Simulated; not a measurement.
# Magnetoresistance across the layers: Cu(100) / 4 Ni(100) / 1 Cu(100) / 4 Ni(100) / Cu(100), part 3 of 3

Wanted: ballistic GMR of Cu(100) / 4 Ni(100) / 1 Cu(100) / 4 Ni(100) / Cu(100) and its neighbours in thickness.

unnamed code; plane-wave DFT, PBE, PAW files, collinear spin; ballistic transport by layer matching (Landauer), zero bias; PAW set soft_1.

So far, lead conductance per cell (G₀): 0.913 in steps 2, 3, 6 and 7. Also absolute magnetization (μB): step 2 (parallel, 1-layer spacer) 5.13; step 3 (antiparallel, 1-layer spacer, alignment antiparallel) 5.09; step 6 (parallel, 2-layer spacer, spacer layers 2) 5.00; step 7 (antiparallel, 2-layer spacer, spacer layers 2, alignment antiparallel) 4.96.

## (10) Parallel, 3-layer spacer, spacer layers 3

The spacer grows to 3 layers, parallel moments first.

This step: plane-wave DFT, PBE, PAW files, collinear spin; ballistic transport by layer matching (Landauer), zero bias; PAW set soft_1.

System of this step: Cu(100) / 4 Ni(100) / 3 Cu(100) / 4 Ni(100) / Cu(100). The cell holds 22 atoms: 14 Cu and 8 Ni. Cell: a = 2.556 Å, b = 2.556 Å, c = 38.700 Å, α = 90.0°, β = 90.0°, γ = 90.0°. It derives from Cu and Ni. Regions: lead, 11 atoms (11 Cu); films, 11 atoms (8 Ni and 3 Cu). The structure is stacked along c, and the current runs across the ab planes.

input.yaml reads:

```yaml
crystal:
  lattice:
    - [2.5561627297, 0.0, 0.0]
    - [0.0, 2.5561627297, 0.0]
    - [0.0, 0.0, 38.7002745814]
  atoms:
    - { symbol: Cu, position: [0.0, 0.0, 0.0233522891] }
    - { symbol: Cu, position: [0.5, 0.5, 0.0700568673] }
    - { symbol: Cu, position: [0.0, 0.0, 0.1167614455] }
    - { symbol: Cu, position: [0.5, 0.5, 0.1634660237] }
    - { symbol: Cu, position: [0.0, 0.0, 0.2101706018] }
    - { symbol: Ni, position: [0.5, 0.5, 0.255156385], spin: 1.0 }
    - { symbol: Ni, position: [0.0, 0.0, 0.2984233732], spin: 1.0 }
    - { symbol: Ni, position: [0.5, 0.5, 0.3416903614], spin: 1.0 }
    - { symbol: Ni, position: [0.0, 0.0, 0.3849573495], spin: 1.0 }
    - { symbol: Cu, position: [0.5, 0.5, 0.4299431327] }
    - { symbol: Cu, position: [0.0, 0.0, 0.4766477109] }
    - { symbol: Cu, position: [0.5, 0.5, 0.5233522891] }
    - { symbol: Ni, position: [0.0, 0.0, 0.5683380723], spin: 1.0 }
    - { symbol: Ni, position: [0.5, 0.5, 0.6116050604], spin: 1.0 }
    - { symbol: Ni, position: [0.0, 0.0, 0.6548720486], spin: 1.0 }
    - { symbol: Ni, position: [0.5, 0.5, 0.6981390368], spin: 1.0 }
    - { symbol: Cu, position: [0.0, 0.0, 0.74312482] }
    - { symbol: Cu, position: [0.5, 0.5, 0.7898293982] }
    - { symbol: Cu, position: [0.0, 0.0, 0.8365339763] }
    - { symbol: Cu, position: [0.5, 0.5, 0.8832385545] }
    - { symbol: Cu, position: [0.0, 0.0, 0.9299431327] }
    - { symbol: Cu, position: [0.5, 0.5, 0.9766477109] }
magnetization:
  spin_polarized: true
kpoints:
  mp_grid: { grid: [16, 16, 1] }
hamiltonian:
  xc: pbe
  pseudopotentials: { kind: paw, paw: { folder: soft_1 } }
scf:
  occupations: { method: fermi_dirac, width: 0.05 }
output:
  transmission:
    leads: [[0, 1]]
    kmesh: [24, 24]
    e_range: [-0.27, 0.27]
    de: 0.036
  write_potential: true
  write_density: true
  volumetric_format: npy
```

Command:

```bash
dft run input.yaml --threads 8 --pin off --max-ram 15360MiB --backend cpu --events-out ev --progress --plain --runs-dir out
```

Numbers of over 12 decimals in the logs are rounded to 6 here.

The program printed:

```text
[...]
Crystal: 22 atoms, lattice volume = 252.866 Å³
Basis set: ecut = 420 eV, 4981 PW (Γ)
Bands: 251, of which v1, the nominal top of the filled ones, is band 205 counted from 1 (204 counted from 0)
Symmetry: 16 space group operations
[...]
k-points: 45 of 256
[...]
Starting moments: Σ|m| = 8 μB on 8 of 22 sites
[...]
points     : 91, standing for a mesh of 24 x 24
[...]
filled         : 14.7 meV under the level at which it is neutral
    channels       : 9.114583e-1 up, 9.114583e-1 down
[...]
slowest decay  : 0.0852 /Å at (0.4583, 0.3750)
  junction   : crystal 0 to crystal 0, -0.70 to 36.19 Å
    transmission   : 7.623344e-1 up, 5.381154e-1 down
[...]
resistance     : 2.9004e-4 Ω µm² beyond half of each lead's own
[key lines of the parts left out:]
SCF converged after 24 iterations
Magnetization: 4.2439 μB (207.1220 up, 202.8780 down)
Free energy (F): -139470.240941 eV
Fermi energy:    16.802845 eV
```

Elapsed: 3.9 min, on 8 threads of Intel Xeon Platinum 8375C at 2.90GHz (Ice Lake), shared host; peak memory 5.4 GiB; 27 min of CPU time.

Numbers from this step:

- free energy: -139470.2409 eV
- energy at zero smearing: -139470.1716 eV
- Fermi energy: 16.80 eV
- magnetization: 4.244 μB
- absolute magnetization: 5.033 μB
- step of the lead's potential: 1.2 meV
- estimated errors of the lead's conductance: 0, 4.6, 0.2 % (band edges, k-mesh, distance from neutral)
- lead conductance per cell: 0.9122 G₀
- conductance of the junction: 7.68e14 S/m²
- junction conductance per cell: 0.6477 G₀
- estimated errors of the junction's conductance: 0, 0, 4.4, 0.4, 0.1 % (energy step, band edges, k-mesh, leads' steps, distance from neutral)
- area resistance that the stack adds (contact term taken off, spin by spin): 0.2900 fΩ m²

Per spin. The transmission, zone mean by energy, zero at the Fermi level:

```tsv
energy (eV)	T up	T down
-0.270	0.682	0.410
-0.234	0.697	0.424
-0.198	0.698	0.465
-0.162	0.700	0.483
-0.126	0.733	0.539
-0.090	0.736	0.535
-0.054	0.750	0.548
-0.018	0.757	0.538
0.018	0.762	0.538
0.054	0.766	0.520
0.090	0.769	0.495
0.126	0.773	0.547
0.162	0.783	0.535
0.198	0.780	0.572
0.234	0.788	0.582
0.270	0.793	0.656
```

The conductance of the junction is 7.7e14 S/m², 16 % over the 6.6e14 S/m² of the last finished run.

## (11) Antiparallel, 3-layer spacer, spacer layers 3, alignment antiparallel

The second film's moments are reversed.

input.yaml, as its differences from that of step 10:

```diff
@@ -18,6 +18,6 @@
     - { symbol: Cu, position: [0.5, 0.5, 0.5233522891] }
-    - { symbol: Ni, position: [0.0, 0.0, 0.5683380723], spin: 1.0 }
-    - { symbol: Ni, position: [0.5, 0.5, 0.6116050604], spin: 1.0 }
-    - { symbol: Ni, position: [0.0, 0.0, 0.6548720486], spin: 1.0 }
-    - { symbol: Ni, position: [0.5, 0.5, 0.6981390368], spin: 1.0 }
+    - { symbol: Ni, position: [0.0, 0.0, 0.5683380723], spin: -1.0 }
+    - { symbol: Ni, position: [0.5, 0.5, 0.6116050604], spin: -1.0 }
+    - { symbol: Ni, position: [0.0, 0.0, 0.6548720486], spin: -1.0 }
+    - { symbol: Ni, position: [0.5, 0.5, 0.6981390368], spin: -1.0 }
     - { symbol: Cu, position: [0.0, 0.0, 0.74312482] }
```

The program printed:

```text
[...]
Crystal: 22 atoms, lattice volume = 252.866 Å³
Basis set: ecut = 420 eV, 4981 PW (Γ)
Bands: 251, of which v1, the nominal top of the filled ones, is band 205 counted from 1 (204 counted from 0)
Symmetry: 8 space group operations
[...]
k-points: 45 of 256
[...]
Starting moments: Σ|m| = 8 μB on 8 of 22 sites
[...]
points     : 91, standing for a mesh of 24 x 24
[...]
filled         : 18.3 meV under the level at which it is neutral
    channels       : 9.114583e-1 up, 9.114583e-1 down
[...]
slowest decay  : 0.0876 /Å at (0.4583, 0.3750)
  junction   : crystal 0 to crystal 0, -0.70 to 36.19 Å
    transmission   : 5.748027e-1 up, 5.747989e-1 down
[...]
resistance     : 5.8570e-4 Ω µm² beyond half of each lead's own
[key lines of the parts left out:]
SCF converged after 27 iterations
Magnetization: 0.0000 μB (205.0000 up, 205.0000 down)
Free energy (F): -139470.239017 eV
Fermi energy:    16.800177 eV
```

The job ended after 6.5 min (8 threads; peak memory 5.4 GiB).

Numbers from this step:

| Item | Value |
| --- | --- |
| free energy | -139470.2390 eV |
| energy at zero smearing | -139470.1688 eV |
| absolute magnetization | 4.995 μB |
| step of the lead's potential | 1.4 meV |
| lead conductance per cell | 0.9119 G₀ |
| conductance of the junction | 6.62e14 S/m² |
| junction conductance per cell | 0.5583 G₀ |
| estimated errors of the junction's conductance | 0.1, 0, 6.7, 0.8, 0.1 % (energy step, band edges, k-mesh, leads' steps, distance from neutral) |
| area resistance that the stack adds (contact term taken off, spin by spin) | 0.5857 fΩ m² |

Per spin. Transmission, zone mean, T up = T down against energy, zero at the Fermi level:

```tsv
energy (eV)	transmission, zone mean, T up = T down
-0.270	0.440
-0.234	0.443
-0.198	0.454
-0.162	0.484
-0.126	0.549
-0.090	0.542
-0.054	0.553
-0.018	0.547
0.018	0.575
0.054	0.554
0.090	0.544
0.126	0.572
0.162	0.608
0.198	0.616
0.234	0.598
0.270	0.682
```

The conductance of the junction is 6.6e14 S/m², 14 % under the 7.7e14 S/m² of the last finished run.

## (12) The ladder

Times are for 8 threads of Intel Xeon Platinum 8375C at 2.90GHz (Ice Lake), shared host. The runs compared:

```tsv
no.	spacer layers	alignment	conductance of the junction (S/m²)	magnetization (μB)	time	memory (GiB)
1	1	parallel	7.74e14	4.362	3.7 min	4.5
2	1	antiparallel	6.65e14	-5.74e-7	5.8 min	4.6
3	2	parallel	7.59e14	4.218	3.7 min	4.5
4	2	antiparallel	6.59e14	1.02e-6	5.4 min	4.6
5	3	parallel	7.68e14	4.244	3.9 min	5.4
6	3	antiparallel	6.62e14	3.49e-6	6.5 min	5.4
```

## (13) Magnetoresistance, 3-layer spacer

This step: plane-wave DFT, PBE, PAW files, collinear spin; ballistic transport by layer matching (Landauer), zero bias; (parallel - antiparallel) / antiparallel conductance; PAW set soft_1.

Numbers from this step:

```
parallel          : 7.68e14
antiparallel      : 6.62e14
magnetoresistance : 16.02 %
```

Parallel films pass 0.768 and antiparallel ones 0.662×10¹⁵ S/m², a magnetoresistance of 16 %: one spin passes both films easily only when they are parallel.

## (14) Coupling energy, 3-layer spacer

This step: plane-wave DFT, PBE, PAW files, collinear spin; ballistic transport by layer matching (Landauer), zero bias; (E parallel - E antiparallel) / 2A, printed in mJ/m^2; PAW set soft_1.

This step gave:

- E parallel less E antiparallel: -0.002745 eV
- coupling of the two films: -3.365 mJ/m²

The parallel state lies lower, by 2.7 meV per cell.

## (15) Magnetoresistance against the spacer

This step: plane-wave DFT, PBE, PAW files, collinear spin; ballistic transport by layer matching (Landauer), zero bias; against the spacer's thickness; PAW set soft_1.

Magnetoresistance against spacer:

```tsv
spacer (layers)	magnetoresistance (%)
1.000	16.5
2.000	15.2
3.000	16.0
```

## (16) Coupling against the spacer

The coupling of the two films by spacer:

```tsv
spacer (layers)	coupling of the two films (mJ/m²)
1.000	0.716
2.000	2.71
3.000	-3.36
```

## (17) Results

```yaml
magnetoresistance_1_spacer_layers: 16.5 %
magnetoresistance_2_spacer_layers: 15.2 %
magnetoresistance_3_spacer_layers: 16.0 %
e_parallel_less_e_antiparallel_1_spacer_layers: 0.584 meV
e_parallel_less_e_antiparallel_2_spacer_layers: 2.21 meV
e_parallel_less_e_antiparallel_3_spacer_layers: -2.74 meV
```

**Reading.** The ballistic magnetoresistance lies between 15 and 17 % over these spacers. The energy difference changes sign 1 time along the series. Oscillations are known from such multilayers, but so few spacers, one k-point along the stack and the coupling across the lead don't show one. The cell repeats, so the films also couple across the lead, and with one k-point along the stack and this mesh differences under about 1 meV aren't converged. Interfaces are ideal and not relaxed. One magnetic start was tried for each arrangement, and the two spins conduct in parallel without mixing. Ni(100) is stretched by 2.6 % in plane to fit Cu(100), at its own atomic volume.

[Logs are printed without paths, hosts, clocks, repeated set-up lines and the standing remarks that a program may print on its own settings, such as how far it seeks lower states.]

[Hosts, paths, dates, database ids (printed as entryN), source tags and the programs' standing remarks are cut or masked in the printed files.]
